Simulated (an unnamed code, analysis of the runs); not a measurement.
# Scatterers in a linear As chain, part 4 of 6

Which defect blocks the current most, and in which spin?

unnamed code; DFT LDA, plane waves, PAW; relaxation of a chain's period (the session's first sound run).

So far, conductance of the junction (G₀): step 5 (transmission, 14 atoms, spin collinear, defect one As …) 1.17. Also absolute moment (μB): step 4 (relaxation of the scattering region, 14 atoms, defect one …) 4.19; step 5 4.18.

## Step 7: Relaxation of the scattering region, 16 atoms, defect CO placed at the side, top site

This step: DFT LDA, plane waves, PAW; relaxation of a junction in a chain, ends held (unnamed code).

System of this step: linear As chain, CO placed at the side, top site. The cell holds 16 atoms: 14 As, 1 C and 1 O. Its edges and angles: a = 7.500 Å, b = 7.500 Å, c = 31.971 Å, α = 90.0°, β = 90.0°, γ = 90.0°. Regions: held atoms, 7 atoms (7 As); free atoms, 9 atoms (7 As, 1 C and 1 O). Vacuum lies along a and b. The structure's axis is c.

9 atoms at the defect are free to relax, while 7 stay where the perfect chain has them, so that the ends still repeat as a lead.

Contents of input.yaml:

```yaml
crystal:
  lattice:
    - [7.5, 0.0, 0.0]
    - [0.0, 7.5, 0.0]
    - [0.0, 0.0, 31.9714378487]
  atoms:
    - { symbol: As, position: [0.5, 0.5, 0.0] }
    - { symbol: As, position: [0.5, 0.5, 0.071428571] }
    - { symbol: As, position: [0.5, 0.5, 0.142857143] }
    - { symbol: As, position: [0.5, 0.5, 0.214285714] }
    - { symbol: As, position: [0.5, 0.5, 0.285714286] }
    - { symbol: As, position: [0.5, 0.5, 0.357142857] }
    - { symbol: As, position: [0.5, 0.5, 0.428571429] }
    - { symbol: As, position: [0.5, 0.5, 0.5] }
    - { symbol: As, position: [0.5, 0.5, 0.571428571] }
    - { symbol: As, position: [0.5, 0.5, 0.642857143] }
    - { symbol: As, position: [0.5, 0.5, 0.714285714] }
    - { symbol: As, position: [0.5, 0.5, 0.785714286] }
    - { symbol: As, position: [0.5, 0.5, 0.857142857] }
    - { symbol: As, position: [0.5, 0.5, 0.928571429] }
    - { symbol: C, position: [0.5, 0.7522, 0.5] }
    - { symbol: O, position: [0.5, 0.905533333, 0.5], spin: 0.3 }
magnetization:
  spin_polarized: true
kpoints:
  mp_grid: { grid: [1, 1, 2] }
scf:
  occupations: { method: fermi_dirac, width: 0.05 }
hamiltonian:
  xc: lda
relax:
  constraints: [{ sites: [0, 1, 2, 3, 11, 12, 13] }]
  f_tol: 0.03
  max_steps: 40
```

Run with:

```bash
$ dft run input.yaml --threads 4 --pin off --max-ram 8192MiB --backend cpu --events-out ev --progress --plain --runs-dir out
```

Numbers of over 12 decimals in the logs are rounded to 6 here.

The log of the run:

```text
[...]
Crystal: 16 atoms, lattice volume = 1798.393 Å³
Basis set: ecut = 420 eV, 35219 PW (Γ)
Bands: 133, of which v1, the nominal top of the filled ones, is band 110 counted from 1 (109 counted from 0)
Symmetry: 4 space group operations
[...]
k-points: 2
[...]
Starting moments: Σ|m| = 0.3 μB on 1 of 16 sites
[...]
SCF iter  17: F=-67607.235918 eV  HF=-67607.235918 eV  |F-HF|=1.49e-8  |Δ(HF+E_count)|=   4.62e-8  Δρ=6.85e-7 (↑6.85e-7 ↓5.17e-7)  dr2=2.06e-8  dr2_m=4.05e-9  M=-0.000 μB ∫|m|=0.000 μB  ethr=5.99e-11  ⟨swp⟩=2.0  Hψ=988  notcnv=0
[...]
SCF 1 converged in 17 iterations: F = -67607.235918 eV  dr2 = 2.06e-8
[...]
relax step   1: F+E_penalty+E_count = -67607.23591819 eV  Δ(F+E_penalty+E_count) = +0.000e0 eV  max|allowed force component| = 1.836e0 eV/Å  Δτ_max = 0.0000 Å  (17 SCF iters, dr2 threshold 2.25e-5 eV, accepted)
[...]
SCF iter   9: F=-67607.466979 eV  HF=-67607.466979 eV  |F-HF|=4.95e-7  |Δ(HF+E_count)|=   4.46e-7  Δρ=6.00e-6 (↑5.22e-6 ↓6.00e-6)  dr2=1.76e-6  dr2_m=5.54e-8  M=-0.000 μB ∫|m|=0.000 μB  ethr=4.85e-9  ⟨swp⟩=2.0  Hψ=1276  notcnv=0
[...]
SCF 2 converged in 9 iterations: F = -67607.466979 eV  dr2 = 1.76e-6
[...]
relax step   2: F+E_penalty+E_count = -67607.46697873 eV  Δ(F+E_penalty+E_count) = -2.311e-1 eV  max|allowed force component| = 8.219e-1 eV/Å  Δτ_max = 0.0899 Å  (9 SCF iters, dr2 threshold 1.00e-4 eV, accepted)
SCF iter   1: F=—  HF=-67607.677840 eV  |F-HF|=—  |Δ(HF+E_count)|=         —  Δρ=3.71e-3 (↑3.71e-3 ↓3.37e-3)  dr2=3.33e-1  dr2_m=9.14e-3  M=-0.000 μB ∫|m|=0.010 μB  β_m=0.30  ethr=1.48e-3  ⟨swp⟩=4.0  Hψ=1106  notcnv=0  defer=16
[...]
SCF iter  10: F=-67607.596648 eV  HF=-67607.596648 eV  |F-HF|=9.14e-9  |Δ(HF+E_count)|=   2.01e-7  Δρ=2.72e-6 (↑2.72e-6 ↓2.67e-6)  dr2=3.58e-7  dr2_m=1.55e-8  M=0.000 μB ∫|m|=0.000 μB  ethr=1.78e-9  ⟨swp⟩=1.0  Hψ=1190  notcnv=0
[...]
SCF 3 converged in 10 iterations: F = -67607.596648 eV  dr2 = 3.58e-7
relax step   3: F+E_penalty+E_count = -67607.59664803 eV  Δ(F+E_penalty+E_count) = -1.297e-1 eV  max|allowed force component| = 3.784e-1 eV/Å  Δτ_max = 0.1778 Å  (10 SCF iters, dr2 threshold 4.22e-5 eV, accepted)
[... from here on, the SCF cycles and remarks between the steps are left out ...]
relax step   4: F+E_penalty+E_count = -67607.81253056 eV  Δ(F+E_penalty+E_count) = -2.159e-1 eV  max|allowed force component| = 7.676e-1 eV/Å  Δτ_max = 0.1946 Å  (9 SCF iters, dr2 threshold 2.87e-5 eV, accepted)
relax step   5: F+E_penalty+E_count = -67608.04130362 eV  Δ(F+E_penalty+E_count) = -2.288e-1 eV  max|allowed force component| = 4.369e-1 eV/Å  Δτ_max = 0.1973 Å  (6 SCF iters, dr2 threshold 1.00e-4 eV, accepted)
relax step   6: F+E_penalty+E_count = -67608.11070655 eV  Δ(F+E_penalty+E_count) = -6.940e-2 eV  max|allowed force component| = 7.301e-1 eV/Å  Δτ_max = 0.1902 Å  (6 SCF iters, dr2 threshold 6.19e-5 eV, accepted)
relax step   7: F+E_penalty+E_count = -67608.29026941 eV  Δ(F+E_penalty+E_count) = -1.796e-1 eV  max|allowed force component| = 8.878e-1 eV/Å  Δτ_max = 0.1951 Å  (5 SCF iters, dr2 threshold 1.00e-4 eV, accepted)
relax step   8: F+E_penalty+E_count = -67608.47151426 eV  Δ(F+E_penalty+E_count) = -1.812e-1 eV  max|allowed force component| = 9.438e-1 eV/Å  Δτ_max = 0.1905 Å  (6 SCF iters, dr2 threshold 1.00e-4 eV, accepted)
relax step   9: F+E_penalty+E_count = -67608.62451935 eV  Δ(F+E_penalty+E_count) = -1.530e-1 eV  max|allowed force component| = 5.694e-1 eV/Å  Δτ_max = 0.1963 Å  (9 SCF iters, dr2 threshold 1.00e-4 eV, accepted)
relax step  10: F+E_penalty+E_count = -67608.61620529 eV  Δ(F+E_penalty+E_count) = +8.314e-3 eV  max|allowed force component| = 3.576e-1 eV/Å  Δτ_max = 0.1933 Å  (6 SCF iters, dr2 threshold 1.00e-4 eV, rejected (line search))
relax step  11: F+E_penalty+E_count = -67608.67919777 eV  Δ(F+E_penalty+E_count) = -5.468e-2 eV  max|allowed force component| = 3.171e-1 eV/Å  Δτ_max = 0.0967 Å  (15 SCF iters, accepted)
relax step  12: F+E_penalty+E_count = -67608.72314338 eV  Δ(F+E_penalty+E_count) = -4.395e-2 eV  max|allowed force component| = 1.953e-1 eV/Å  Δτ_max = 0.1000 Å  (10 SCF iters, dr2 threshold 3.12e-5 eV, accepted)
relax step  13: F+E_penalty+E_count = -67608.73429089 eV  Δ(F+E_penalty+E_count) = -1.115e-2 eV  max|allowed force component| = 7.808e-2 eV/Å  Δτ_max = 0.1218 Å  (11 SCF iters, dr2 threshold 1.18e-5 eV, accepted)
relax step  14: F+E_penalty+E_count = -67608.73799953 eV  Δ(F+E_penalty+E_count) = -3.709e-3 eV  max|allowed force component| = 1.796e-2 eV/Å  Δτ_max = 0.0537 Å  (12 SCF iters, dr2 threshold 9.75e-7 eV, accepted)
relax step  15: F+E_penalty+E_count = -67608.73799953 eV  Δ(F+E_penalty+E_count) = -2.459e-9 eV  max|allowed force component| = 1.796e-2 eV/Å  Δτ_max = 0.0000 Å  (5 SCF iters, accepted)
relax step  16: F+E_penalty+E_count = -67608.73905365 eV  Δ(F+E_penalty+E_count) = -1.054e-3 eV  max|allowed force component| = 2.135e-2 eV/Å  Δτ_max = 0.0657 Å  (14 SCF iters, accepted)
relax step  17: F+E_penalty+E_count = -67608.73987867 eV  Δ(F+E_penalty+E_count) = -8.250e-4 eV  max|allowed force component| = 3.597e-2 eV/Å  Δτ_max = 0.0911 Å  (16 SCF iters, accepted)
relax step  18: F+E_penalty+E_count = -67608.74044833 eV  Δ(F+E_penalty+E_count) = -5.697e-4 eV  max|allowed force component| = 4.944e-2 eV/Å  Δτ_max = 0.0764 Å  (12 SCF iters, dr2 threshold 1.29e-6 eV, accepted)
relax step  19: F+E_penalty+E_count = -67608.74067143 eV  Δ(F+E_penalty+E_count) = -2.231e-4 eV  max|allowed force component| = 2.103e-2 eV/Å  Δτ_max = 0.0116 Å  (8 SCF iters, dr2 threshold 2.44e-6 eV, accepted)
[...]
SCF iter   5: F=-67608.740671 eV  HF=-67608.740671 eV  |F-HF|=2.33e-10  |Δ(HF+E_count)|=   4.29e-9  Δρ=1.19e-7 (↑1.19e-7 ↓7.93e-8)  dr2=7.67e-10  dr2_m=6.54e-11  M=-0.000 μB ∫|m|=0.000 μB  ethr=1.52e-11  ⟨swp⟩=2.0  Hψ=1176  notcnv=0
[...]
SCF 20 converged in 5 iterations: F = -67608.740671 eV  dr2 = 7.67e-10
relax step  20: F+E_penalty+E_count = -67608.74067146 eV  Δ(F+E_penalty+E_count) = -3.817e-8 eV  max|allowed force component| = 2.099e-2 eV/Å  Δτ_max = 0.0000 Å  (5 SCF iters, accepted)
SCF converged after 5 iterations
Magnetization: -0.0000 μB (110.0000 up, 110.0000 down)
Absolute magnetization: 0.0000 μB (∫|ρ↑−ρ↓|, with the PAW one-centre terms)
[...]
Per-site moments (μB) at R_I (Å): [(4.8713776014939956e-9, 0.942016), (4.950633019768224e-9, 0.942016), (-1.919618830928573e-10, 0.942016), (8.571058785970327e-9, 0.911865), (-1.3060948709261735e-8, 0.911865), (-1.9047067535962576e-8, 0.894169), (2.8993888347044333e-8, 0.894169), (-4.2355088782504084e-8, 0.739299), (2.899388833983126e-8, 0.894169), (-1.904706753834758e-8, 0.894169), (-1.3060948747778643e-8, 0.911865), (8.571058777110857e-9, 0.911865), (-1.9196166932378972e-10, 0.942016), (4.9506329595437076e-9, 0.942016), (6.910190071402897e-7, 0.475661), (-1.4067029643353776e-6, 0.475661)]
Free energy (F): -67608.740671 eV
[...]
Internal energy: -67608.664721 eV  (E = F + TS)
E sigma→0 (E₀):  -67608.702696 eV
Entropy (-TS):   -0.075951 eV (-4.747 meV/atom)
Fermi energy:    -2.566854 eV
[...]
--- Forces (eV/Å), atoms counted from 1 ---
  atom   1  As     0.00000000    -0.02635426     0.00000000
  atom   2  As     0.00000000     0.01507474    -0.21410318
  atom   3  As     0.00000000     0.01809068    -0.39477511
  atom   4  As     0.00000000    -0.01828260     1.22755015
  atom   5  As     0.00000000    -0.00317809    -0.00874847
  atom   6  As     0.00000000     0.00997630     0.00385658
  atom   7  As     0.00000000    -0.00822789    -0.00930395
  atom   8  As     0.00000000    -0.02099445     0.00000000
  atom   9  As     0.00000000    -0.00822789     0.00930395
  atom  10  As     0.00000000     0.00997630    -0.00385658
  atom  11  As     0.00000000    -0.00317809     0.00874847
  atom  12  As     0.00000000    -0.01828260    -1.22755015
  atom  13  As     0.00000000     0.01809068     0.39477511
  atom  14  As     0.00000000     0.01507474     0.21410318
  atom  15  C      0.00000000     0.01577757     0.00000000
  atom  16  O      0.00000000     0.00466976     0.00000000
  max |Σ_I F_I| component: 4.94e-6 eV/Å
--- Relaxed structure (20 steps of the walk, 19 accepted, 0 SCFs on fresh bases) ---
  F+E_penalty+E_count = -67608.74067146 eV   max|allowed force component| = 2.099e-2 eV/Å
  atoms:
    - { symbol: As, position: [0.5, 0.5, 0.0] }
    - { symbol: As, position: [0.5, 0.5, 0.071428571] }
    - { symbol: As, position: [0.5, 0.5, 0.142857] }
    - { symbol: As, position: [0.5, 0.5, 0.214286] }
    - { symbol: As, position: [0.5, 0.541432, 0.282742] }
    - { symbol: As, position: [0.5, 0.396895, 0.368399] }
    - { symbol: As, position: [0.5, 0.613863, 0.413192] }
    - { symbol: As, position: [0.5, 0.524436, 0.5] }
    - { symbol: As, position: [0.5, 0.613863, 0.586808] }
    - { symbol: As, position: [0.5, 0.396895, 0.631601] }
    - { symbol: As, position: [0.5, 0.541432, 0.717258] }
    - { symbol: As, position: [0.5, 0.5, 0.785714] }
    - { symbol: As, position: [0.5, 0.5, 0.857143] }
    - { symbol: As, position: [0.5, 0.5, 0.928571429] }
    - { symbol: C, position: [0.5, 0.763401, 0.5] }
    - { symbol: O, position: [0.5, 0.917150, 0.5] }
```

It took 1.7 min on 4 threads of AMD EPYC 9B45 (Zen 5), shared host; peak memory 3.8 GiB.

Relaxation path:

```tsv
step	energy less that of the first step (eV)	largest force component (eV/Å)
1	0.0000	1.8362
2	-0.2311	0.8219
3	-0.3607	0.3784
4	-0.5766	0.7676
5	-0.8054	0.4369
6	-0.8748	0.7301
7	-1.0544	0.8878
8	-1.2356	0.9438
9	-1.3886	0.5694
10	-1.3803	0.3576
11	-1.4433	0.3171
12	-1.4872	0.1953
13	-1.4984	0.0781
14	-1.5021	0.0180
15	-1.5021	0.0180
16	-1.5031	0.0213
17	-1.5040	0.0360
18	-1.5045	0.0494
19	-1.5048	0.0210
20	-1.5048	0.0210
```

Relaxation step 10 was tried and not accepted.

Forces are held to the 4 operations that the run works with; a distortion that breaks them can't arise in this run.

The atoms that moved most (Å):

```tsv
atom	dx	dy	dz	length
As7	0.000	0.854	-0.492	0.985
As9	0.000	0.854	0.492	0.985
As10	0.000	-0.773	-0.360	0.853
As6	0.000	-0.773	0.360	0.853
As11	0.000	0.311	0.095	0.325
As5	0.000	0.311	-0.095	0.325
As8	0.000	0.183	0.000	0.183
O16	0.000	0.087	0.000	0.087
```

This step gave:

```yaml
energy_at_zero_smearing: -67608.7027 eV
```

The largest force component on a free atom ends at 0.021 eV/Å, under the limit of 0.03. C ends nearest to O at 1.15 Å and As at 1.79 Å. 4 atoms of the wire itself, hydrogen apart, moved by over 0.45 Å, up to 0.99 Å.

## Step 8: Transmission, 16 atoms, spin none, defect CO placed at the side, top site

This step: DFT LDA, plane waves, PAW; transmission of a junction in a chain (unnamed code).

The transmission is computed for this geometry, without spin, unlike the transmission run before.

Contents of input.yaml:

```yaml
crystal:
  lattice:
    - [7.5, 0.0, 0.0]
    - [0.0, 7.5, 0.0]
    - [0.0, 0.0, 31.9714378487]
  atoms:
    - { symbol: As, position: [0.5, 0.5, 0.0] }
    - { symbol: As, position: [0.5, 0.5, 0.071428571] }
    - { symbol: As, position: [0.5, 0.5, 0.142857143] }
    - { symbol: As, position: [0.5, 0.5, 0.214285714] }
    - { symbol: As, position: [0.5, 0.5414323917, 0.282741561] }
    - { symbol: As, position: [0.5, 0.3968947175, 0.3683989897] }
    - { symbol: As, position: [0.5, 0.6138630492, 0.4131915501] }
    - { symbol: As, position: [0.5, 0.5244355377, 0.5] }
    - { symbol: As, position: [0.5, 0.6138630492, 0.5868084499] }
    - { symbol: As, position: [0.5, 0.3968947175, 0.6316010103] }
    - { symbol: As, position: [0.5, 0.5414323917, 0.717258439] }
    - { symbol: As, position: [0.5, 0.5, 0.785714286] }
    - { symbol: As, position: [0.5, 0.5, 0.857142857] }
    - { symbol: As, position: [0.5, 0.5, 0.928571429] }
    - { symbol: C, position: [0.5, 0.7634007096, 0.5] }
    - { symbol: O, position: [0.5, 0.9171496013, 0.5] }
kpoints:
  mp_grid: { grid: [1, 1, 4] }
scf:
  occupations: { method: fermi_dirac, width: 0.05 }
hamiltonian:
  xc: lda
output:
  transmission:
    e_range: [-2, 2]
    de: 0.035
    kmesh: [1, 1]
    reduced_basis: true
    leads: [[13, 0]]
  dos: { projected: true, e_range: [-4, 3] }
  write_potential: true
  write_density: true
  volumetric_format: npy
```

The log of the run:

```text
[...]
Crystal: 16 atoms, lattice volume = 1798.393 Å³
Basis set: ecut = 420 eV, 35219 PW (Γ)
Bands: 132, of which v1, the nominal top of the filled ones, is band 110 counted from 1 (109 counted from 0)
Symmetry: 4 space group operations
[...]
k-points: 3 of 4
[...]
SCF iter   1: F=—  HF=-67608.828360 eV  |F-HF|=—  |Δ(HF+E_count)|=         —  Δρ=3.90e-3  dr2=1.08e0  ethr=1.77e-3  ⟨swp⟩=6.0  Hψ=1383  notcnv=0  defer=14
[...]
SCF iter   9: F=-67608.725040 eV  HF=-67608.725040 eV  |F-HF|=5.55e-8  |Δ(HF+E_count)|=   1.65e-7  Δρ=1.60e-6  dr2=8.86e-8  ethr=4.55e-11  ⟨swp⟩=11.7  Hψ=1297  notcnv=0
SCF 1 converged in 9 iterations: F = -67608.725040 eV  dr2 = 8.86e-8
[...]
transmission: 40 of 240 steps passed
transmission: 80 of 240 steps passed
[...]
transmission: 240 of 240 steps passed
[...]
SCF converged after 9 iterations
Free energy (F): -67608.725040 eV
[...]
Internal energy: -67608.651228 eV  (E = F + TS)
E sigma→0 (E₀):  -67608.688134 eV
Entropy (-TS):   -0.073812 eV (-4.613 meV/atom)
Fermi energy:    -2.576572 eV
[...]
--- Band table (eV) ---
  k-point 0: bands = [... 106 lower, -3.3941, -3.1165, -3.0978, -2.6095, -2.4789, -2.2390, -2.0849, -1.7162, ... 18 higher]
  k-point 1: bands = [... 106 lower, -3.3577, -3.1328, -3.1277, -2.7022, -2.4609, -2.4027, -1.8835, -1.6779, ... 18 higher]
  k-point 2: bands = [... 106 lower, -3.3082, -3.1812, -3.1602, -2.8383, -2.4447, -2.4429, -1.8286, -1.7131, ... 18 higher]
--- Transmission ---
  basis      : 497 plane waves across, 40 finite elements along
  points     : 1, standing for a mesh of 1 x 1
  unconverged: the k-mesh may be too coarse, since an axis without vacuum has one point: set a kmesh with more there, and mesh_tolerance
[...]
filled         : 73.3 meV over the level at which it is neutral
    channels       : 3.000000e0 a spin
[...]
junction   : crystal 0 to crystal 0, 0.44 to 30.13 Å
    transmission   : 1.006537e0 a spin
    error estimate : 1.797302e-4 a spin from the reduction of the transverse basis, at the most 5.109544e-4 at 1.465000 eV
    conductance    : 1.3719e14 S/m² at 300 K (1.3709e14 on every other energy)
[...]
resistance     : 4.8695e-3 Ω µm² beyond half of each lead's own
```

Wall time 21 s (4 threads); peak memory 2.8 GiB.

This step gave:

* energy at zero smearing: -67608.6881 eV
* transmission at the energy nearest the Fermi level, one spin: 1.007
* step of the lead's Hamiltonian: 142.2 meV
* conductance of the junction: 0.9960 G₀

The transmission, one spin by energy, zero at the Fermi level:

```tsv
energy (eV)	transmission, one spin
-2.000	0.369
-1.790	1.91
-1.615	1.85
-1.405	0.891
-1.195	0.698
-0.985	0.515
-0.810	0.651
-0.740	1.40
-0.600	0.506
-0.390	0.598
-0.215	0.818
-0.005	1.01
0.205	0.846
0.415	0.443
0.590	0.502
0.800	0.509
1.010	0.661
1.185	1.15
1.395	1.94
1.500	1.99
1.605	1.49
1.815	1.03
```

The open channels of the lead, one spin stays at 3 for energy from -2 to 1.99 eV.

Projected DOS an atom over height of the atomic layer and energy from the Fermi level. Layers: As As As As As As As AsCO As As As As As As (hydrogen named only where alone); broadened by a Gaussian of 0.15 eV, since few k-points sample the long cell.

Ten even steps from '_' (0.00 states/eV) to '@' (2.39 states/eV), each cell a mean:
```
..........****__****........
--....::::----__----::::....
**::..====::::__::::====..::
::....::--....__....--::....
__::....--__________--....::
__++--..**....__....**..--++
__::....----______----....::
==__==__--::__..__::--__==__
**__**__++::..--..::++__**__
::..::..::::::--::::::..::..
__++..::--::--__--::--::..++
..##::======++__++======::##
----::--::%%@@__@@%%::--::--
**==--**==@@@@..@@@@==**--==
******%%++====__====++%%****
##%%%%@@++::::__::::++@@%%%%
--------....______....------
__________..::..::..________
__________::--::--::________
........::..______..::......
________..__________..______
____________________________
```
Columns: height of the atomic layer (Å) from 0 to 29.7 (not evenly spaced); rows upwards: energy from the Fermi level (eV) from -3.98 to 1.47.

The conductance is 0.996 G₀, with 3 channels a spin open in the lead. The lead's Hamiltonian steps by 142.2 meV, which the program calls too much for a lead. The largest term of the program's error estimate is 10 %.

## Step 9: Conductance and thermopower from T(E), 16 atoms

This step: Landauer integrals over the computed T(E), interpolated linearly between its energies (analysis of the runs above).

This step gave:

| Item | Value |
| --- | --- |
| conductance at 300 K, interpolated from T(E) | 0.9950 G₀ |
| thermopower at 300 K | 0.1093 μV/K |
| Lorenz number over L0 | 0.9685 |

T(E) held rigid; rough near sharp steps of T(E). The conductance at 300 K by shift of the leads' level:

```tsv
shift of the leads' level (eV)	conductance at 300 K (G₀)
-1.6	1.55
-1.4	0.890
-1.2	0.703
-1.0	0.530
-0.8	0.804
-0.6	0.541
-0.4	0.593
-0.2	0.837
0.0	0.995
0.2	0.852
0.4	0.616
0.6	0.502
0.8	0.513
1.0	0.659
1.2	1.27
1.4	1.94
1.6	1.54
```

T(E) held rigid; rough near sharp steps of T(E). The thermopower at 300 K by shift of the leads' level:

```tsv
shift of the leads' level (eV)	thermopower at 300 K (μV/K)
-1.65	1.75
-1.55	29.9
-1.45	11.7
-1.40	7.91
-1.30	8.48
-1.20	10.8
-1.10	10.9
-1.05	9.58
-0.95	0.711
-0.85	-32.4
-0.75	-7.14
-0.65	37.3
-0.60	17.9
-0.50	-5.21
-0.40	-11.4
-0.30	-13.1
-0.20	-11.3
-0.15	-9.26
-0.05	-3.26
0.05	3.30
0.15	7.97
0.20	9.00
0.30	8.36
0.40	23.2
0.50	3.76
0.60	2.36
0.65	1.01
0.75	-2.60
0.85	-6.78
0.95	-11.8
1.05	-19.3
1.10	-24.6
1.20	-30.2
1.30	-14.3
1.40	-2.30
1.45	0.467
1.55	16.0
1.65	20.7
```

The two levels move by half the bias each and T(E) is held rigid. The current from the zero-bias T(E) by bias:

```tsv
bias (V)	current from the zero-bias T(E) (μA)
0.000	0
0.100	7.68
0.200	15.2
0.300	22.4
0.400	29.1
0.500	35.5
0.600	41.3
0.700	46.8
0.800	51.8
0.900	56.2
1.000	60.3
1.100	64.3
1.200	68.3
1.300	72.5
1.400	77.4
1.500	83.1
1.600	88.6
1.700	93.3
1.800	97.6
1.900	102
2.000	106
```

The thermopower is 0.109 μV/K. The Lorenz ratio is 0.97, where the Wiedemann-Franz law gives 1. Moving the level by up to 0.1 eV either way gives -6.5 to 6.0 μV/K.

(Continued in part 5 of 6.)

[Logs are printed without paths, hosts, clocks, repeated set-up lines and the standing remarks that a program may print on its own settings, such as how far it seeks lower states.]

[Hosts, paths, dates, database ids (printed as entryN), source tags and the programs' standing remarks are cut or masked in the printed files.]
